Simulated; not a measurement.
# One crystal, many levels of theory: SnSe2/SnSe2 (1T multilayer)

Wanted: a ladder of band gaps for SnSe2/SnSe2 (1T multilayer), from density functionals to G0W0.

Calculated with an electronic-structure code; density functionals, hybrids and G0W0, plane waves, PAW.

## 1. The starting structure

The cell holds 6 atoms: 2 Sn and 4 Se. Cell: a = 3.839 Å, b = 3.839 Å, c = 41.500 Å, α = 90.0°, β = 90.0°, γ = 120.0°. It derives from Se2Sn1. Regions: layer 1 (SnSe2), 3 atoms (1 Sn and 2 Se); layer 2 (SnSe2), 3 atoms (1 Sn and 2 Se). Vacuum lies along c.

The structure was relaxed with PBE-D3(BJ). In the band run's own cell and settings the largest force is 0.10 eV/Å. The runs that relaxed it are not among those shown. The Coulomb interaction is cut off across the vacuum.

The logs state that the PAW files were generated under PBE.

## 2. PBE on the 6×6×1 mesh

Levels along a band path and on the mesh show where this functional puts the band edges.

This step: DFT, PBE, plane waves, PAW; PAW set soft_1.

Contents of input.yaml:

```yaml
crystal:
  lattice:
    - [3.8393244952, 0.0, 0.0]
    - [-1.9196622476, 3.3249525462, 0.0]
    - [0.0, 0.0, 41.5]
  atoms:
    - { symbol: Sn, position: [0.0, 0.0, 0.4280748414] }
    - { symbol: Se, position: [0.3333333333, 0.6666666667, 0.4664791567] }
    - { symbol: Se, position: [0.6666666667, 0.3333333333, 0.3896829254] }
    - { symbol: Sn, position: [0.0, 0.0, 0.5719251586] }
    - { symbol: Se, position: [0.3333333333, 0.6666666667, 0.6103170746] }
    - { symbol: Se, position: [0.6666666667, 0.3333333333, 0.5335208433] }
  periodic: [true, true, false]
kpoints:
  mp_grid: { grid: [6, 6, 1] }
  band_path:
    path:
      - [0, 0, 0]
      - [0.5, 0, 0]
      - [0.3333333333333, 0.3333333333333, 0]
      - [0, 0, 0]
    npoints: 10
hamiltonian:
  xc: pbe
  pseudopotentials: { kind: paw, paw: { folder: soft_1 } }
scf:
  occupations: { method: fermi_dirac, width: 0.02 }
  n_extra_bands: 6
output:
  eigenvalues: true
  forces: true
  stress: true
  write_density: true
  write_potential: true
  elf: true
  volumetric_format: npy
```

Run with:

```sh
$ dft run input.yaml --threads 3 --pin off --max-ram 92160MiB --backend cuda --events-out ev --progress --plain --runs-dir out --devices 1 --max-vram 13GiB
```

Numbers of over 12 decimals in the logs are rounded to 6 here.

The program printed:

```text
scf.n_extra_bands = 6 over 46 filled bands (N_el = 92.0): the run solves 52 bands
GPUs: using 1 of 1 available (devices: 1).
Engine: dft, x86_64-unknown-linux-gnu
Pseudopotentials: kind: paw
Pseudopotential: Sn, paw, valence charge 14, recommended cutoff 420 eV (normal), soft_1/Sn.paw
Pseudopotential: Se, paw, valence charge 16, recommended cutoff 420 eV (normal), soft_1/Se.paw
Functional definition: PBE
  parameter kappa = 0.804
  parameter beta = 0.066725
  exchange = pbe_x(kappa = kappa, mu = beta*pi^2/3)
  correlation = pbe_c(beta = beta)
device memory: the entry about to start is reckoned to put 6.0 GiB on a device that reports 36.3 GiB free (of which the cap on the GPU budget leaves the run 13.0 GiB)
GPU FFT provider: cuFFT
GPU libraries: cuBLAS 13.8.2, cuFFT 12.4.0, cuSOLVER 12.3.4
Crystal: 6 atoms, lattice volume = 529.771 Å³
Basis set: ecut = 420 eV, 10339 PW (Γ), exchange–correlation on 54×54×576 points (8 copies of the dense FFT grid, shifted against one another)
Bands: 52, of which v1, the nominal top of the filled ones, is band 46 counted from 1 (45 counted from 0)
Symmetry: 12 space group operations
Space group: P-3m1 (ITA 164), of the structure as read, at distance tolerance 8.1e-5 Å
k-points: 7 of 36
Non-local potential: Sn, projectors of the file, l = 0: 2, l = 1: 2, l = 2: 2, l = 3: 1
Non-local potential: Se, projectors of the file, l = 0: 2, l = 1: 2, l = 2: 3, l = 3: 1
PAW form: soft (Blöchl's): semilocal exchange-correlation on the pseudo side does not see the compensation charge
PAW one-centre angular grid: Sn, 590 points (default); XC on 64 Gauss nodes
PAW one-centre angular grid: Se, 590 points (default); XC on 64 Gauss nodes
Initial density: superposition of atomic densities (neutral atoms: chi_scale 0, normalization atom)
Initial wavefunctions: pseudopotential atomic-orbital guess
GPU buffer pool allocated for 209952 grid points (all kernels)
GPU transforms: local potential and band sums: pruned to the plane-wave sphere, on 25×25×288
Functional: x = pbe(κ = 0.804, μ = 0.219515), c = pbe(β = 0.066725)
iter 1 solved again at ethr=2.19e-3 eV; its pass at ethr=3.10e-3 eV (dr2=2.02e0 eV) is discarded
SCF iter   1: F=—  HF=-33927.420242 eV  |F-HF|=—  |Δ(HF+E_count)|=         —  Δρ=1.60e-2  dr2=2.03e0  ethr=2.19e-3  ⟨swp⟩=1.6  Hψ=2400  notcnv=0
preconditioner: auto → Resta (q_TF=auto, 2.038 Å⁻¹)  ε∞=1.6  [insulator: Δε(μ)=0.974 eV  Ē_g=14.677 eV  σ=0.020 eV  W_gap=1.00  n_scr=92 (ndim 8)  ℏωp=11.6 eV  f_vac=0.695  D(μ)=0.00/eV (n_scr^D=0)  ε∞_Penn≈1.6  vacuum switching on, ρ_ref=1.6e-2 e/Å³]
SCF iter   2: F=—  HF=-33926.911864 eV  |F-HF|=—  |Δ(HF+E_count)|=   5.08e-1  Δρ=7.05e-3  dr2=2.64e-1  ethr=2.19e-3  ⟨swp⟩=4.3  Hψ=702  notcnv=0
SCF iter   3: F=—  HF=-33926.883654 eV  |F-HF|=—  |Δ(HF+E_count)|=   2.82e-2  Δρ=3.59e-3  dr2=6.53e-2  ethr=2.87e-4  ⟨swp⟩=3.9  Hψ=640  notcnv=0  defer=12
SCF iter   4: F=—  HF=-33926.894355 eV  |F-HF|=—  |Δ(HF+E_count)|=   1.07e-2  Δρ=1.58e-3  dr2=1.23e-1  ethr=7.09e-5  ⟨swp⟩=3.9  Hψ=590  notcnv=0  defer=12
SCF iter   5: F=—  HF=-33926.884046 eV  |F-HF|=—  |Δ(HF+E_count)|=   1.03e-2  Δρ=7.92e-4  dr2=1.67e-2  ethr=7.09e-5  ⟨swp⟩=3.9  Hψ=487  notcnv=0  defer=12
SCF iter   6: F=—  HF=-33926.882864 eV  |F-HF|=—  |Δ(HF+E_count)|=   1.18e-3  Δρ=2.41e-4  dr2=5.70e-4  ethr=1.82e-5  ⟨swp⟩=2.9  Hψ=538  notcnv=0  defer=12
SCF iter   7: F=—  HF=-33926.882782 eV  |F-HF|=—  |Δ(HF+E_count)|=   8.19e-5  Δρ=5.73e-5  dr2=4.10e-5  ethr=6.20e-7  ⟨swp⟩=2.7  Hψ=551  notcnv=0  defer=12
SCF iter   8: F=—  HF=-33926.883061 eV  |F-HF|=—  |Δ(HF+E_count)|=   2.79e-4  Δρ=1.75e-5  dr2=1.76e-6  ethr=4.46e-8  ⟨swp⟩=3.3  Hψ=693  notcnv=0  defer=12
SCF iter   9: F=—  HF=-33926.883062 eV  |F-HF|=—  |Δ(HF+E_count)|=   8.37e-7  Δρ=5.68e-6  dr2=1.78e-7  ethr=1.92e-9  ⟨swp⟩=3.1  Hψ=691  notcnv=0  defer=12
SCF iter  10: F=-33926.883062 eV  HF=-33926.883062 eV  |F-HF|=2.56e-8  |Δ(HF+E_count)|=   5.96e-8  Δρ=1.82e-6  dr2=3.54e-8  ethr=1.09e-10  ⟨swp⟩=23.7  Hψ=3918  notcnv=0
SCF 1 converged in 10 iterations: F = -33926.883062 eV  dr2 = 3.54e-8
[...]
device memory: the entry about to start is reckoned to put 4.3 GiB on a device that reports 38.5 GiB free (of which the cap on the GPU budget leaves the run 13.0 GiB)
NSCF: frozen V_eff on 31 k-points
SCF converged after 10 iterations
Free energy (F): -33926.883062 eV
Harris-Foulkes:  -33926.883062 eV  (|F-HF|=2.56e-8)
Internal energy: -33926.883062 eV  (E = F + TS)
E sigma→0 (E₀):  -33926.883062 eV
Fermi energy:    -5.602398 eV
--- Per-component energies (eV) ---
  E_band       = -3000.925414
  E_kinetic    = 778.944675
  E_local      = -407355.026795  (includes V_loc(G=0)·N_el)
  E_nonlocal   = -1127.213104
  E_hartree    = 203314.358555
  E_xc         = -590.542828
  E_vxc        = -520.181711  (∫ρ·V_xc dr)
  E_paw        = -17263.449548  (= ΣΔE_a)
  E_vpaw       = -1406.109053  (= ΣTr[D̂ρ^β])
  E_aug_tail   = -0.000926  (compensation charges beyond the density's cutoff)
  E_ewald      = 188316.046908
  E_smearing   = -0.000000  (= −TS)
  E_closure    = -0.000000  (closes the sum)
  Σ components = -33926.883062   (vs F -33926.883062, Δ=0.00e0)
--- Forces (eV/Å), atoms counted from 1 ---
  atom   1  Sn    -0.00000000     0.00000000    -0.06810593
  atom   2  Se    -0.00000000     0.00000000    -0.02496534
  atom   3  Se     0.00000000    -0.00000000    -0.09594043
  atom   4  Sn    -0.00000000    -0.00000000     0.06810593
  atom   5  Se     0.00000000     0.00000000     0.09594043
  atom   6  Se    -0.00000000    -0.00000000     0.02496534
  max |Σ_I F_I| component: 6.94e-18 eV/Å
--- 2D stress c σ (N/m, compression-positive) ---
        2.366895      -0.000000       0.000000
        0.000000       2.366895       0.000000
        0.000000       0.000000       0.000000
  P = ½ c Tr σ = 2.3669 N/m
--- Band table (eV; the first three rows and the last of 7) ---
  k-point 0: bands = [... 42 lower, -6.1674, -6.1674, -6.0454, -6.0454, -4.6884, -3.7971, -2.9253, -2.8128, ... 2 higher]
  k-point 1: bands = [... 42 lower, -7.0867, -6.2046, -6.1463, -5.9430, -3.9456, -3.6412, -2.2195, -1.8520, ... 2 higher]
  k-point 2: bands = [... 42 lower, -6.9739, -6.4546, -6.3970, -6.1034, -4.8551, -4.4768, -1.9291, -1.6812, ... 2 higher]
  k-point 6: bands = [... 42 lower, -7.2705, -7.2705, -6.4694, -6.4694, -4.6053, -3.8528, -1.1438, -1.1438, ... 2 higher]
```

The job ended after 12 s (1 × NVIDIA H100 80GB HBM3 (shared by 6 runs) with 3 threads of AMD EPYC 7R13 (Zen 3), shared host; peak memory 1.1 GiB; 11 s of CPU time).

The column dr2 measures how far the density is from self-consistency, as an energy; F and HF (Harris–Foulkes) agree once it is small.

This step gave:

```
filled bands                    : 46
gap                             : 0.6642 eV
valence top at                  : k = (0.150, 0.000, 0.000)
conduction bottom at            : M
least direct gap                : 0.9350 eV
cell height                     : 41.5 Å
thickness between outer atoms   : 9.156 Å
ionisation potential (top face) : 5.940 eV
electron affinity (top face)    : 5.276 eV
```

Over mesh and path the gap is 0.664 eV, from k = (0.150, 0.000, 0.000) to k = (0.500, 0.000, 0.000). The least direct gap found is 0.935 eV, at k = (0.500, 0.000, 0.000).

## 3. PBE+SOC on the 6×6×1 mesh

This run has two-component orbitals with spin-orbit coupling.

This step: DFT, PBE with spin-orbit coupling, plane waves, PAW; PAW set soft_1.

Edit input.yaml of step 2 so:

```diff
@@ -17,13 +17,16 @@
     path:
-      - [0, 0, 0]
-      - [0.5, 0, 0]
-      - [0.3333333333333, 0.3333333333333, 0]
-      - [0, 0, 0]
-    npoints: 10
+      - [0.0, 0.0, 0.0]
+      - [0.5, 0.0, 0.0]
+      - [0.3333333333, 0.3333333333, 0.0]
+      - [0.15, 0.0, 0.0]
+    npoints: 1
 hamiltonian:
   xc: pbe
-  pseudopotentials: { kind: paw, paw: { folder: soft_1 } }
+  pseudopotentials: { kind: paw_fr, paw: { folder: soft_1 } }
 scf:
   occupations: { method: fermi_dirac, width: 0.02 }
-  n_extra_bands: 6
+  n_extra_bands: 12
+magnetization:
+  noncollinear: true
+  spin_orbit: true
 output:
@@ -32,5 +35 @@
   stress: true
-  write_density: true
-  write_potential: true
-  elf: true
-  volumetric_format: npy
```

The program printed:

```text
[...]
GPUs: using 1 of 1 available (devices: 1).
[...]
non-collinear run that drives no moment, with spin-orbit: no starting moment large enough to seed its density (crystal.atoms[].spin), no starting occupations that ask for one, no magnetisation constraint and no magnetic field, so the semilocal B_xc is pinned to zero
[...]
GPU FFT provider: cuFFT
GPU libraries: cuBLAS 13.8.2, cuFFT 12.4.0, cuSOLVER 12.3.4
Crystal: 6 atoms, lattice volume = 529.771 Å³
Basis set: ecut = 420 eV, 10339 PW (Γ), exchange–correlation on 54×54×576 points (8 copies of the dense FFT grid, shifted against one another)
Bands: 104, of which v1, the nominal top of the filled ones, is band 92 counted from 1 (91 counted from 0)
Symmetry: 12 space group operations + 12 with time reversal
[...]
k-points: 7 of 36
[...]
atom   2  Se    -0.00000000     0.00000000    -0.02095365
  atom   3  Se     0.00000000    -0.00000000    -0.10094540
  atom   4  Sn     0.00000000    -0.00000000     0.06751924
  atom   5  Se     0.00000000     0.00000000     0.10094540
  atom   6  Se    -0.00000000    -0.00000000     0.02095365
  max |Σ_I F_I| component: 3.47e-18 eV/Å
--- 2D stress c σ (N/m, compression-positive) ---
        2.420846      -0.000000       0.000000
        0.000000       2.420846       0.000000
        0.000000       0.000000       0.000000
  P = ½ c Tr σ = 2.4208 N/m
--- Band table (eV; the first three rows and the last of 7) ---
  k-point 0: bands = [... 88 lower, -6.0291, -6.0291, -5.9078, -5.9078, -4.6700, -4.6700, -3.7816, -3.7816, ... 8 higher]
  k-point 1: bands = [... 88 lower, -6.1283, -6.1283, -5.9054, -5.9054, -3.9412, -3.9412, -3.6338, -3.6338, ... 8 higher]
  k-point 2: bands = [... 88 lower, -6.3644, -6.3644, -6.0736, -6.0736, -4.8424, -4.8424, -4.4657, -4.4657, ... 8 higher]
  k-point 6: bands = [... 88 lower, -6.5090, -6.5090, -6.4266, -6.4266, -4.5984, -4.5984, -3.8461, -3.8461, ... 8 higher]
[key lines of the parts left out:]
SCF converged after 10 iterations
Magnetization: |M| = 0.0000 μB,  M = (+0.0000, +0.0000, +0.0000) μB
Free energy (F): -33931.829095 eV
Fermi energy:    -5.573070 eV
```

Run time: 10 s. Hardware: 1 × NVIDIA H100 80GB HBM3 (shared by 6 runs) with 3 threads; peak memory 1.3 GiB; 13 s of CPU time.

This step gave:

```
gap                             : 0.6474 eV
valence top at                  : k = (0.150, 0.000, 0.000)
conduction bottom at            : M
least direct gap                : 0.9423 eV
cell height                     : 41.5 Å
thickness between outer atoms   : 9.156 Å
ionisation potential (top face) : 5.905 eV
electron affinity (top face)    : 5.257 eV
```

Over mesh and listed points the gap is 0.647 eV, from k = (0.150, 0.000, 0.000) to k = (0.500, 0.000, 0.000). The least direct gap found is 0.942 eV, at k = (0.500, 0.000, 0.000). PBE+SOC against PBE: 0.647 − 0.664 = −0.017 eV, with the same mesh, set of files (read in its fully relativistic form for the spin-orbit run) and cutoff, and both edges at the same k points. The spin-orbit run sees mesh and listed points alone, so its gap is an upper bound: the coupling can move an edge off these points, and the change over the zone, its sign included where it is small, is not known.

## 4. HSE06 on the 6×6×1 mesh

HSE06 mixes in a quarter of exact exchange at short range.

This step: DFT, HSE06, plane waves, PAW; PAW set soft_1.

input.yaml, the sections that differ from step 3:

```yaml
hamiltonian:
  xc: hse06
  pseudopotentials: { kind: paw, paw: { folder: soft_1 } }
scf:
  occupations: { method: fixed }
  n_extra_bands: 6
output:
  eigenvalues: true
  write_density: true
  write_potential: true
  elf: true
  volumetric_format: npy
# crystal, kpoints: as in step 3
# magnetization: removed
```

The program printed:

```text
[...]
GPUs: using 1 of 1 available (devices: 1).
[...]
davidson cushion auto → on  (no smearing: the cushion is to keep the highest requested band from converging to the state above it; pin scf.eigensolver.cushion to override)
[...]
GPU FFT provider: cuFFT
GPU libraries: cuBLAS 13.8.2, cuFFT 12.4.0, cuSOLVER 12.3.4
Crystal: 6 atoms, lattice volume = 529.771 Å³
Basis set: ecut = 420 eV, 10339 PW (Γ)
[...]
k-point 0: bands = [... 42 lower, -6.7216, -6.7216, -6.5875, -6.5875, -4.5031, -3.5913, -2.6620, -2.5556, ... 2 higher]
  k-point 1: bands = [... 42 lower, -7.7446, -6.7805, -6.6983, -6.4775, -3.7502, -3.4139, -1.9222, -1.5327, ... 2 higher]
  k-point 2: bands = [... 42 lower, -7.6375, -7.0419, -6.9731, -6.6545, -4.7461, -4.3298, -1.6125, -1.3796, ... 2 higher]
  k-point 6: bands = [... 42 lower, -7.9448, -7.9448, -7.0712, -7.0712, -4.4572, -3.6191, -0.7908, -0.7908, ... 2 higher]
  the weakly bound empty levels are not read free of the cell's end (exact_exchange)
[key lines of the parts left out:]
Free energy (F): -33941.105770 eV
Fermi energy:    -6.477547 eV
```

Run time: 47 s. Hardware: 1 × NVIDIA H100 80GB HBM3 (shared by 6 runs) with 3 threads; peak memory 1.7 GiB; 72 s of CPU time.

Numbers from this step:

| Quantity | Value |
| --- | --- |
| gap | 1.290 eV |
| valence top at | k = (0.150, 0.000, 0.000) |
| conduction bottom at | M |
| least direct gap | 1.590 eV |
| ionisation potential (top face) | 6.474 eV |
| electron affinity (top face) | 5.184 eV |
| exact-exchange fraction | 0.25 |

Over mesh and listed points the gap is 1.290 eV, from k = (0.150, 0.000, 0.000) to k = (0.500, 0.000, 0.000). The least direct gap found is 1.590 eV, at k = (0.500, 0.000, 0.000). On the 6×6×1 mesh alone the same run gives 1.293 eV, so that mesh misses an edge of HSE06: 1.293 − 1.290 = +0.003 eV. HSE06 against PBE: 1.290 − 0.664 = +0.626 eV, with the same mesh, files and cutoff, and both edges at the same k points. The program's warnings for this run: xc potential rough in thin density.

## 5. G0W0@PBE, 6×6×1 mesh, 704 empty bands, screening to 70 eV, PAW set soft_1 files

G0W0 replaces the xc potential by a self-energy built once from the orbitals of the start. Levels are corrected in the window of bands that the input names, at points of the mesh.

This step: G0W0 on PBE, plane waves, PAW; PAW set soft_1.

Edit input.yaml of step 4 so:

```diff
@@ -15,11 +15,4 @@
   mp_grid: { grid: [6, 6, 1] }
-  band_path:
-    path:
-      - [0.0, 0.0, 0.0]
-      - [0.5, 0.0, 0.0]
-      - [0.3333333333, 0.3333333333, 0.0]
-      - [0.15, 0.0, 0.0]
-    npoints: 1
 hamiltonian:
-  xc: hse06
+  xc: pbe
   pseudopotentials: { kind: paw, paw: { folder: soft_1 } }
@@ -27,8 +20,8 @@
   occupations: { method: fixed }
-  n_extra_bands: 6
-output:
-  eigenvalues: true
-  write_density: true
-  write_potential: true
-  elf: true
-  volumetric_format: npy
+  convergence: { dr2_threshold: 1.0e-10 }
+gw:
+  n_empty_bands: 704
+  ecut_chi: 70.0
+  qp_bands: [v2, c2]
+  qp_kpoints: band_edges
+  screening: { model: contour_deformation }
```

The program printed:

```text
GPUs: using 1 of 1 available (devices: 1).
[...]
GPU FFT provider: cuFFT
GPU libraries: cuBLAS 13.8.2, cuFFT 12.4.0, cuSOLVER 12.3.4
Crystal: 6 atoms, lattice volume = 529.771 Å³
Basis set: ecut = 420 eV, 10339 PW (Γ)
Bands: 56, of which v1, the nominal top of the filled ones, is band 46 counted from 1 (45 counted from 0)
Symmetry: 12 space group operations
[...]
k-points: 7 of 36
[...]
1    48     -3.6410   -12.0205    -3.1983   -15.6942  0.7191    -3.1574    -3.1657  root
[...]
6    45     -6.4693   -17.0475     1.9200   -14.7540  0.7002    -6.8502    -6.8427  root
     6    46     -6.4693   -17.0475     1.9200   -14.7540  0.7002    -6.8502    -6.8427  root
     6    47     -4.6051   -10.8723    -2.9119   -14.1638  0.7332    -4.2206    -4.2256  root
     6    48     -3.8526   -11.4821    -3.3289   -15.2713  0.7087    -3.3804    -3.3923  root
[key lines of the parts left out:]
SCF converged after 13 iterations
Free energy (F): -33926.883043 eV
Fermi energy:    -5.942849 eV
```

Elapsed: 59 s, on 1 × NVIDIA H100 80GB HBM3 (shared by 6 runs) with 3 threads; peak memory 2.8 GiB.

Numbers from this step:

| Item | Value |
| --- | --- |
| bands summed | 750 |
| plane waves in the screening matrix | 747 |
| G0W0 gap over the corrected points | 1.318 eV |
| k of the valence top | 0, 0.1667, 0 |
| k of the conduction bottom | 0, -0.5, 0 |
| starting gap on the mesh | 0.6673 eV |
| Z at the valence top | 0.7139 |
| Z at the conduction bottom | 0.7398 |
| least direct G0W0 gap over the corrected points | 1.609 eV |

Over all 7 irreducible mesh points the G0W0 gap is 1.318 eV, from k = (0.000, 0.167, 0.000) to k = (0.000, -0.500, 0.000). The PBE gap of this run on the mesh is 0.667 eV. The two states that bound the G0W0 gap lie that far apart at the start, so the correction of the gap is 1.318 − 0.667 = +0.651 eV.

[end of part 1 of 2]

[Paths, hosts, dates, memory and timing lines, banners, echoed tables and standing remarks are left out of the program output.]

[Logs are printed without paths, hosts, clocks, repeated set-up lines and the standing remarks that a program may print on its own settings, such as how far it seeks lower states.]

[Runs of the session that timed out or met a known fault of the program may be left out.]

[Cells called generated may have been cut or substituted from an entry of the Crystallography Open Database or the Materials Project.]

[Hosts, paths, dates, database ids (printed as entryN), source tags and the programs' standing remarks are cut or masked in the printed files.]
